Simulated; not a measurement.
# Simulated STM of Nb(110)-(2x1)-Gd surface alloy, part 2 of 4

Aim: Tersoff-Hamann images and vacuum spectra of Nb(110)-(2x1)-Gd surface alloy.

Plane-wave DFT, PBE-D3(BJ), built-in PAW (the session's first sound run).

So far, work function, upper face (eV): step 2 (relaxing the slab) 3.34.

## Step 3: Band densities for the images

This step: plane-wave DFT, PBE-D3(BJ), built-in PAW; Tersoff-Hamann images.

In the Tersoff-Hamann model the current follows the density of the states between the Fermi level and the bias, at the tip's place. That density is a faint tail, so the mesh is dense, empty bands are added and converged tightly, and narrow windows give the spectrum.

The input, input.yaml:

```yaml
crystal:
  lattice:
    - [5.715767665, 0.0, 0.0]
    - [0.9526279442, 2.6944387171, 0.0]
    - [0.0, 0.0, 24.8123571337]
  atoms:
    - { symbol: Nb, position: [0.0, 0.0, 0.342571242] }
    - { symbol: Nb, position: [0.5, 0.0, 0.342571242] }
    - { symbol: Nb, position: [0.25, 0.5, 0.4366152043] }
    - { symbol: Nb, position: [0.75, 0.5, 0.4366152043] }
    - { symbol: Nb, position: [0.0021325773, -0.0041770282, 0.5292361613] }
    - { symbol: Nb, position: [0.4978674227, 0.0041770282, 0.5292361613] }
    - { symbol: Nb, position: [0.25, 0.5, 0.6147064323] }
    - { symbol: Gd, position: [0.75, 0.5, 0.6417243986], spin: 7.0 }
magnetization:
  spin_polarized: true
kpoints:
  mp_grid: { grid: [12, 22, 1] }
hamiltonian:
  xc: pbe
  dispersion: d3bj
scf:
  occupations: { method: fermi_dirac, width: 0.05 }
  convergence: { dr2_threshold: 1.0e-09 }
  n_extra_bands: 18
efield:
  axis: 3
  dipole_correction: true
  ramp_position: 0.97
  ramp_width: 0.06
output:
  band_densities:
    - { e_range: [-0.05, 0] }
    - { e_range: [-0.4, 0] }
    - { e_range: [-1.2, 0] }
    - { e_range: [0, 0.05] }
    - { e_range: [0, 0.4] }
    - { e_range: [0, 1.2] }
    - { e_range: [-2.0, -1.8] }
    - { e_range: [-1.8, -1.6] }
    - { e_range: [-1.6, -1.4] }
    - { e_range: [-1.4, -1.2] }
    - { e_range: [-1.2, -1.0] }
    - { e_range: [-1.0, -0.8] }
    - { e_range: [-0.8, -0.6] }
    - { e_range: [-0.6, -0.4] }
    - { e_range: [-0.4, -0.2] }
    - { e_range: [-0.2, 0.0] }
    - { e_range: [0.0, 0.2] }
    - { e_range: [0.2, 0.4] }
    - { e_range: [0.4, 0.6] }
    - { e_range: [0.6, 0.8] }
    - { e_range: [0.8, 1.0] }
    - { e_range: [1.0, 1.2] }
    - { e_range: [1.2, 1.4] }
    - { e_range: [1.4, 1.6] }
    - { e_range: [1.6, 1.8] }
    - { e_range: [1.8, 2.0] }
  band_residual_tolerance: 0.0001
  dos: { projected: true, e_range: [-5, 4] }
  write_potential: true
  write_density: true
  volumetric_format: npy
```

Launch:

```bash
> dft run input.yaml --threads 4 --pin off --max-ram 6144MiB --backend cpu --events-out ev --progress --plain --runs-dir out
```

Numbers of over 12 decimals in the logs are rounded to 6 here.

The log of the run:

```text
Gd: projections on atomic orbitals take those of the free atom [Kr 4d10] 4f7 5s2 5p6 5d1 6s2, of charge +0.00 (hamiltonian.pseudopotentials.projection_atoms); the dataset's partial waves leave at most 2.5e-4 of an orbital's norm unspanned inside its sphere
[...]
Crystal: 8 atoms, lattice volume = 382.130 Å³
Basis set: ecut = 420 eV, 7463 PW (Γ)
Bands: 73, of which v1, the nominal top of the filled ones, is band 55 counted from 1 (54 counted from 0)
Symmetry: 2 space group operations
k-points: 134 of 264
[...]
Starting moments: Σ|m| = 7 μB on 1 of 8 sites
[...]
SCF iter   1: F=—  HF=-41205.758420 eV  |F-HF|=—  |Δ(HF+E_count)|=         —  Δρ=2.84e-2 (↑2.75e-2 ↓2.84e-2)  dr2=1.20e2  dr2_m=7.18e-2  M=7.136 μB ∫|m|=7.222 μB  β_m=1.00  ethr=3.10e-3  p=0.000 e·Å  D=5.01e-8 V/Å  ΔV_dip=-0.00 eV  dr2_dipole=2.33e1  V_vac-E_F(+/−)=6.99/6.99 eV  ⟨swp⟩=9.3  Hψ=95026  notcnv=0  defer=96
[...]
SCF iter  15: F=-41198.608637 eV  HF=-41198.608637 eV  |F-HF|=3.78e-10  |Δ(HF+E_count)|=   3.45e-9  Δρ=2.18e-7 (↑1.11e-7 ↓2.18e-7)  dr2=4.33e-10  dr2_m=4.36e-11  M=7.440 μB ∫|m|=7.706 μB  ethr=1.00e-12  p=0.104 e·Å  D=4.95e-2 V/Å  ΔV_dip=-1.23 eV  dr2_dipole=8.85e-12  V_vac-E_F(+/−)=3.32/4.55 eV  ⟨swp⟩=22.1  Hψ=110734  notcnv=0
SCF 1 converged in 15 iterations: F = -41198.608637 eV  dr2 = 4.33e-10
[...]
solved again in the potential of the output density, not every published eigenvalue holds within its bar: in spin ↑, 922 eigenvalues moved, the lowest at band 32; the one that moved furthest (k=11, band 38), published at 0.657 eV, moved by 0.00017 eV, against a bar of 0.00013 eV; in spin ↓, 580 eigenvalues moved, the lowest at band 51; the one that moved furthest (k=0, band 61), published at 5.968 eV, moved by 0.0001 [...]
WARN: The input density's exchange-correlation potential varies sharply where the density is thin. Do not read a vacuum level from v_tot or v_xc, or from such a field of the output density. On a cell that repeats whose density bears no net charge and no dipole along the vacuum's axis use v_es (v_loc + v_h of the components); under efield.dipole_correction with no amplitude use v_es + v_field, which holds any external [...]
NSCF: frozen V_eff on 83 k-points
efield: sawtooth ramp at fractional position 0.9700 (kept from the solve that this one continues, or follows in the run), width 0.0600; the density the first Hamiltonian is built on has a dipole p = 0.104 e·Å; the dipole correction subtracts the counter field D = 4.95e-2 V/Å, which shifts the + side's vacuum level by -1.23 eV against the − side's; the planar-averaged density in the ramp window peaks in size at 2.9e-7 e/Å³
SCF converged after 15 iterations
Magnetization: 7.4397 μB (58.2198 up, 50.7802 down)
Absolute magnetization: 7.7120 μB (∫|ρ↑−ρ↓|, with the PAW one-centre terms)
[...]
Per-site moments (μB) at R_I (Å): [(-0.000213553, 1.178877), (-0.000213553, 1.178877), (0.00520668, 1.163674), (-0.00355127, 1.170376), (-0.00284684, 1.104867), (-0.00284684, 1.104867), (-0.051936, 1.104867), (7.117925, 1.178877)]
Free energy (F): -41198.608637 eV
[...]
Internal energy: -41198.522695 eV  (E = F + TS)
E sigma→0 (E₀):  -41198.565666 eV
Entropy (-TS):   -0.085942 eV (-10.743 meV/atom)
Fermi energy:    4.725190 eV
Dipole field:    D = 0.049465 V/Å  (p = 0.104459 e·Å, saw-weighted, corrected)
Work function:   Φ+ = 3.3238 eV   Φ− = 4.5512 eV
[...]
--- Band table (eV; the first three rows and the last of 268) ---
  k-point 0 ↑: bands = [... 51 lower, 3.6270, 3.6484, 4.1305, 4.2812, 4.4357, 4.7422, 4.9637, 5.0496, ... 14 higher]
  k-point 1 ↑: bands = [... 51 lower, 3.6358, 3.6762, 4.1114, 4.2991, 4.4086, 4.7488, 4.9082, 4.9954, ... 14 higher]
  k-point 2 ↑: bands = [... 51 lower, 3.7006, 3.7476, 4.0203, 4.3263, 4.3705, 4.6294, 4.7353, 4.9499, ... 14 higher]
  k-point 133 ↓: bands = [... 51 lower, 4.9738, 5.0550, 5.2480, 5.3628, 5.4385, 5.5250, 5.6451, 5.7598, ... 14 higher]
--- Band densities, each state counted as filled ---
  window                                       electrons  max residual (eV)  cut levels
  e_range: [-0.05, 0]                0.219697 + 0.287879             5.4e-6           0
  e_range: [-0.4, 0]                 2.227273 + 2.223485             5.4e-6           0
  e_range: [-1.2, 0]                 7.140152 + 7.037879             5.4e-6           0
  e_range: [0, 0.05]                 0.325758 + 0.257576             7.3e-6           0
  e_range: [0, 0.4]                  1.992424 + 2.143939             1.8e-5           0
  e_range: [0, 1.2]                 4.776515 + 10.348485             5.0e-5           0
  e_range: [-2, -1.8]                0.674242 + 0.742424             3.3e-6           0
  e_range: [-1.8, -1.6]              0.909091 + 0.962121             3.4e-6           0
  e_range: [-1.6, -1.4]              1.556818 + 1.431818             2.9e-6           0
  e_range: [-1.4, -1.2]              1.155303 + 1.178030             2.8e-6           0
  e_range: [-1.2, -1]                1.306818 + 1.121212             3.2e-6           0
  e_range: [-1, -0.8]                1.106061 + 1.208333             3.4e-6           0
  e_range: [-0.8, -0.6]              1.189394 + 1.181818             3.4e-6           0
  e_range: [-0.6, -0.4]              1.310606 + 1.303030             3.5e-6           0
  e_range: [-0.4, -0.2]              1.143939 + 1.189394             3.5e-6           0
  e_range: [-0.2, 0]                 1.083333 + 1.034091             5.4e-6           0
  e_range: [0, 0.2]                  1.143939 + 0.943182             1.3e-5           0
  e_range: [0.2, 0.4]                0.848485 + 1.200758             1.8e-5           0
  e_range: [0.4, 0.6]                0.738636 + 0.901515             4.8e-5           0
  e_range: [0.6, 0.8]                0.670455 + 2.329545             4.9e-5           0
  e_range: [0.8, 1]                  0.606061 + 2.003788             5.0e-5           0
  e_range: [1, 1.2]                  0.768939 + 2.969697             5.0e-5           0
  e_range: [1.2, 1.4]                0.784091 + 1.299242             4.0e-5           0
  e_range: [1.4, 1.6]                0.856061 + 0.984848             3.5e-5           0
  e_range: [1.6, 1.8]                0.723485 + 0.946970             4.1e-5           0
  e_range: [1.8, 2]                  0.715909 + 0.916667             3.5e-5           0
```

The job ended after 5.1 min (4 threads of Intel Xeon Platinum 8488C (Sapphire Rapids), shared host; peak memory 4.3 GiB; 20 min of CPU time).

This step gave:

| Item | Value |
| --- | --- |
| energy at zero smearing | -41198.5657 eV |
| total moment | 7.440 μB |
| site moments | -2.14e-4, -2.14e-4, 0.005207, -0.003551, -0.002847, -0.002847, -0.05194, 7.118 μB |
| work function, upper face | 3.324 eV |
| work function, lower face | 4.551 eV |
| dipole along the normal | 0.1045 e·Å |
| decay constant at -0.05 V | 0.9136 Å⁻¹ |
| decay constant at -0.4 V | 0.9504 Å⁻¹ |
| decay constant at -1.2 V | 0.9815 Å⁻¹ |
| decay constant at +0.05 V | 0.9702 Å⁻¹ |
| decay constant at +0.4 V | 0.8743 Å⁻¹ |
| decay constant at +1.2 V | 0.8128 Å⁻¹ |
| step between the vacuum levels | -1.227 eV |

Tip height over the top atom over a1 and a2. Constant current at the density 3.710e-04 e/Å^3, sample bias +0.4 V.

Ten even steps from '_' (3.44 Å) to '@' (3.56 Å):
```
++--::..______..::--==**##%%@@@@@@@@%%**
++--::..______....--==**##%%@@@@@@@@%%**
++--::..________..--==++##%%@@@@@@@@%%**
++--::..________..::==++**##%%@@@@%%##**
++--::..________..::==++**##%%%%%%%%##**
++--::..________..::--++****##%%%%%%##**
++--::..________..::--==++**##########**
==--::..________..::--==++**########**++
==--::..________..--==++++****####****++
==--::..______..::--==++****######****++
==--..________..::--==++****####****++++
--::..________..::--==++**########**++==
--::..________..::--++**##########**++==
--::..________..::--++**##%%%%%%##****++
==::..________..::--++**##%%%%%%%%##**++
==::..________..::--++**##%%@@@@%%##**++
==--..________..::--++**%%@@@@@@@@%%##++
==--....______..::--++**%%@@@@@@@@%%##**
==--::..______..::--++**%%@@@@@@@@%%##**
++--::..______..::--++**##@@@@@@@@@@##**
```
Columns: a1 from 0 to 0.95; rows upwards: a2 from 0 to 0.95.

Tip height over the top atom over a1 and a2. Constant current at the density 2.997e-05 e/Å^3, sample bias -0.05 V.

Values in Å, 12 rows by 16 columns, each cell a mean:
```
3.513 3.520 3.524 3.526 3.526 3.525 3.523 3.517 3.506 3.494 3.482 3.473 3.471 3.477 3.488 3.500
3.513 3.520 3.523 3.525 3.525 3.525 3.522 3.515 3.504 3.490 3.477 3.468 3.468 3.475 3.487 3.501
3.513 3.519 3.523 3.523 3.524 3.523 3.521 3.515 3.501 3.487 3.473 3.463 3.462 3.471 3.485 3.499
3.511 3.518 3.521 3.522 3.523 3.522 3.520 3.513 3.500 3.484 3.468 3.457 3.456 3.465 3.480 3.497
3.509 3.517 3.520 3.521 3.521 3.521 3.519 3.513 3.501 3.484 3.467 3.454 3.451 3.460 3.476 3.493
3.507 3.515 3.519 3.520 3.520 3.520 3.519 3.514 3.502 3.485 3.467 3.454 3.449 3.457 3.472 3.490
3.505 3.515 3.519 3.521 3.521 3.521 3.520 3.515 3.504 3.489 3.471 3.456 3.449 3.455 3.469 3.487
3.505 3.514 3.520 3.522 3.522 3.522 3.520 3.517 3.507 3.492 3.476 3.461 3.453 3.457 3.470 3.487
3.505 3.515 3.521 3.523 3.523 3.523 3.522 3.518 3.509 3.496 3.480 3.466 3.458 3.462 3.473 3.488
3.507 3.516 3.522 3.524 3.525 3.524 3.523 3.519 3.510 3.498 3.484 3.472 3.465 3.468 3.478 3.491
3.509 3.517 3.523 3.525 3.526 3.525 3.523 3.519 3.510 3.498 3.486 3.475 3.469 3.472 3.482 3.495
3.511 3.519 3.524 3.526 3.527 3.526 3.523 3.518 3.509 3.497 3.485 3.475 3.472 3.476 3.486 3.498
```
Columns: a1 from 0 to 0.95; rows upwards: a2 from 0 to 0.95.

Tip height over the top atom over a1 and a2. Constant current at the density 3.207e-05 e/Å^3, sample bias -0.05 V, tip polarisation 0.4 along the up spin.

Ten even steps from '0' (3.473 Å) to '9' (3.512 Å):
```
89999999998753222457
89999999998753222457
89999999998653212457
89999999998643112357
89999999998642111357
89998899998642101357
89998889998642001257
89998889998642000246
89988889998642000246
89998889998642000246
89998888998642000246
89998889998642000246
89998889998752100246
89999889998753101246
89999999998753111246
89999999998753211346
89999999998754212356
89999999998754222357
89999999998754222357
89999999998754222457
```
Columns: a1 from 0 to 0.95; rows upwards: a2 from 0 to 0.95.

Tip height over the top atom over a1 and a2. Constant current at the density 4.207e-04 e/Å^3, sample bias -1.2 V.

Ten even steps from '_' (3.41 Å) to '@' (3.53 Å):
```
@@@@@@@@@@@@@@@@@@@@%%%%##********##%%%%
@@@@@@@@@@@@@@@@@@%%%%##****++****##%%@@
@@@@@@@@@@@@@@@@@@%%%%##**++++++**##%%@@
@@@@@@@@@@@@@@@@%%%%##**++======++**##%%
@@@@@@@@@@@@@@@@%%%%##**==------==++##%%
@@@@@@@@@@@@@@@@%%%%##++==::::::--++**%%
%%@@@@@@@@@@@@@@%%%%##++--::....::==**##
%%@@@@@@@@@@@@@@%%%%##++--::____..--++##
%%%%@@@@@@@@@@@@%%%%##++--..____..::==**
##%%@@@@@@@@@@@@@@%%##**==::______::==**
##%%%%@@@@@@@@@@@@%%%%**==::..____..--++
##%%%%@@@@@@@@@@@@@@%%##++--..____::--++
##%%%%@@@@@@@@@@@@@@%%##**==::....::--++
##%%%%@@@@@@@@@@@@@@@@%%**++--::::::==++
##%%%%@@@@@@@@@@@@@@@@%%##++==------==**
##%%%%@@@@@@@@@@@@@@@@%%##**++======++**
%%%%@@@@@@@@@@@@@@@@@@@@%%##**++++++**##
%%%%@@@@@@@@@@@@@@@@@@@@%%##****++****##
%%@@@@@@@@@@@@@@@@@@@@%%%%##********##%%
@@@@@@@@@@@@@@@@@@@@@@%%####******####%%
```
Columns: a1 from 0 to 0.95; rows upwards: a2 from 0 to 0.95.

Density over a1 and a2. Constant height 3.5 Å over the top atom, sample bias +1.2 V, tip polarisation 0.4 along the up spin.

Ten even steps from '0' (0.94 × 1e-3 e/Å³) to '9' (2.15 × 1e-3 e/Å³):
```
42100000124578999875
42100000124578999876
42100000124578999876
42100000123568999876
42100000123568999875
42100000123568899875
42100000123567898875
42100000123567898875
42100000124567888765
42100000124567888765
42100000124567888765
32100000124578898765
32100000124578898765
32100000124578998865
32100000124578999865
32100000124678999865
42100000124678999875
42100000124678999875
42100000124578999875
42100000124578999875
```
Columns: a1 from 0 to 0.95; rows upwards: a2 from 0 to 0.95.

The local density of states 4 A over the top atom by energy, zero at the Fermi level; values in e/(Å³ eV):

```tsv
energy (eV)	mean over the cell	over Gd (atom 8)	over Nb (atom 7)
-1.90	9.6e-6	1.2e-5	6.7e-6
-1.70	2.3e-5	2.0e-5	2.5e-5
-1.50	3.4e-5	2.7e-5	3.8e-5
-1.30	4.1e-5	3.7e-5	4.0e-5
-1.10	6.8e-5	5.7e-5	7.0e-5
-0.90	7.9e-5	6.6e-5	8.6e-5
-0.70	1.3e-4	1.2e-4	1.4e-4
-0.50	1.6e-4	1.5e-4	1.6e-4
-0.30	1.6e-4	1.4e-4	1.7e-4
-0.10	1.9e-4	1.7e-4	2.0e-4
-0.03	2.4e-4	2.2e-4	2.5e-4
0.03	2.0e-4	1.5e-4	2.3e-4
0.10	2.7e-4	2.9e-4	2.5e-4
0.30	5.1e-4	5.3e-4	4.8e-4
0.50	2.9e-4	3.4e-4	2.5e-4
0.70	4.4e-4	5.1e-4	3.5e-4
0.90	5.4e-4	7.4e-4	3.3e-4
1.10	0.00105	0.00152	6.1e-4
1.30	0.00160	0.00275	5.5e-4
1.50	9.7e-4	0.00139	5.8e-4
1.70	0.00122	0.00176	7.2e-4
1.90	0.00200	0.00332	7.8e-4
```

The spin polarisation of the vacuum states at 4 A by energy, zero at the Fermi level:

```tsv
energy (eV)	mean over the cell	over Gd (atom 8)	over Nb (atom 7)
-1.90	0.0305	-0.116	0.215
-1.70	0.229	-0.113	0.449
-1.50	0.279	0.207	0.304
-1.30	0.222	0.153	0.265
-1.10	-0.0689	-0.0823	-0.107
-0.90	0.0526	0.0703	0.0352
-0.70	0.351	0.396	0.317
-0.50	0.149	0.210	0.0942
-0.30	0.130	0.189	0.0777
-0.10	0.344	0.430	0.280
-0.03	0.195	0.274	0.142
0.03	0.433	0.414	0.451
0.10	0.390	0.459	0.324
0.30	0.200	0.442	-0.0279
0.50	0.0851	0.226	-0.0839
0.70	0.0893	0.193	-0.0287
0.90	0.327	0.386	0.200
1.10	0.0898	0.169	-0.122
1.30	0.415	0.534	-0.148
1.50	-0.0936	-0.0556	-0.190
1.70	-0.527	-0.550	-0.486
1.90	-0.635	-0.688	-0.444
```

States from 0 to 0.4 eV. The planar mean of the window's density by height over the top atom:

```tsv
height over the top atom (Å)	planar mean of the window's density (e/Å³)
1.50	0.00774
1.75	0.00569
2.00	0.00406
2.25	0.00283
2.50	0.00193
2.75	0.00129
3.00	8.6e-4
3.25	5.7e-4
3.50	3.7e-4
3.75	2.4e-4
4.00	1.6e-4
4.25	1.0e-4
4.50	6.4e-5
4.75	4.1e-5
5.00	2.6e-5
5.25	1.6e-5
5.50	1.0e-5
5.75	6.5e-6
6.00	4.1e-6
6.25	2.5e-6
6.50	1.6e-6
6.75	9.9e-7
7.00	6.2e-7
```

Projected DOS per atom over height of the atomic layer and energy from the Fermi level. Layers: Nb2 Nb2 Nb2 Nb Gd from below.

Ten even steps from '0' (0.0 states/eV) to '9' (15.9 states/eV), each cell a mean:
```
00000
00000
00000
00001
00006
00005
00001
00001
10010
10010
10010
11000
00000
00000
00010
00000
00000
00000
00000
00009
00002
00000
```
Columns: height of the atomic layer (Å) from 8.5 to 15.9 (not evenly spaced); rows upwards: energy from the Fermi level (eV) from -4.97 to 2.66.

Site moment by atom:

```tsv
atom	site moment (μB)
Nb1	0.00
Nb2	0.00
Nb3	0.01
Nb4	0.00
Nb5	0.00
Nb6	0.00
Nb7	-0.05
Gd8	7.12
```

Spin density in the ca plane at fractional y = 0.500, with atoms of Nb and Gd within 0.2 Å of it.

Values in units of 1e0 e/Å³, 8 rows by 16 columns, each cell a mean:
```
0.0 0.0 0.0 0.0 0.0 0.0 0.0 0.0 0.3 0.0 0.0 0.0 0.0 0.0 0.0 0.0
0.0 0.0 0.0 0.0 0.0 0.0 0.0 0.3 6.6 0.5 0.0 0.0 0.0 0.0 0.0 0.0
0.0 0.0 0.0 0.0 0.0 0.0 0.0 0.2 4.1 0.3 0.0 0.0 0.0 0.0 0.0 0.0
0.0 0.0 0.0 0.0 0.0 0.0 0.0 0.0 0.1 0.0 0.0 0.0 0.0 0.0 0.0 0.0
0.0 0.0 0.0 0.0 0.0 0.0 0.0 0.0 0.0 0.0 0.0 0.0 0.0 0.0 0.0 0.0
0.0 0.0 0.0 0.0 0.0 0.0 0.0 0.0 0.0 0.0 0.0 0.0 0.0 0.0 0.0 0.0
0.0 0.0 0.0 0.0 0.0 0.0 0.0 0.0 0.0 0.0 0.0 0.0 0.0 0.0 0.0 0.0
0.0 0.0 0.0 0.0 0.0 0.0 0.0 0.0 0.0 0.0 0.0 0.0 0.0 0.0 0.0 0.0
```
Columns run along c (16.0 Å, from fractional 0.31 to 0.95 of the cell), rows up along a (5.7 Å). Atoms in or near the plane, at fractional coordinates: Nb at (0.44, 0.25), Nb at (0.44, 0.75), Nb at (0.61, 0.25), Gd at (0.64, 0.75).

Band density in the ca plane at fractional y = 0.500, with atoms of Nb and Gd within 0.2 Å of it.

Values in units of 1e-2 Å⁻³, 8 rows by 16 columns, each cell a mean:
```
0.3 0.3 0.2 0.4 0.2 0.3 0.2 0.2 0.3 0.1 0.0 0.0 0.0 0.0 0.0 0.0
0.2 0.2 0.5 0.8 0.4 0.2 0.3 0.3 1.3 0.3 0.0 0.0 0.0 0.0 0.0 0.0
0.2 0.2 0.4 0.7 0.3 0.2 0.3 0.3 1.0 0.2 0.0 0.0 0.0 0.0 0.0 0.0
0.4 0.3 0.2 0.3 0.2 0.3 0.2 0.2 0.3 0.1 0.0 0.0 0.0 0.0 0.0 0.0
0.4 0.3 0.2 0.4 0.2 0.3 0.3 0.4 0.4 0.1 0.0 0.0 0.0 0.0 0.0 0.0
0.2 0.2 0.5 0.8 0.5 0.2 0.3 0.9 0.9 0.1 0.0 0.0 0.0 0.0 0.0 0.0
0.3 0.2 0.4 0.7 0.4 0.2 0.3 0.9 0.7 0.1 0.0 0.0 0.0 0.0 0.0 0.0
0.4 0.3 0.2 0.3 0.2 0.3 0.3 0.3 0.3 0.1 0.0 0.0 0.0 0.0 0.0 0.0
```
Columns run along c (16.0 Å, from fractional 0.31 to 0.95 of the cell), rows up along a (5.7 Å). Atoms in or near the plane, at fractional coordinates: Nb at (0.44, 0.25), Nb at (0.44, 0.75), Nb at (0.61, 0.25), Gd at (0.64, 0.75).

[end of part 2 of 4]

[Logs are printed without paths, hosts, clocks, repeated set-up lines and the standing remarks that a program may print on its own settings, such as how far it seeks lower states.]

[Hosts, paths, dates, database ids (printed as entryN), source tags and the programs' standing remarks are cut or masked in the printed files.]
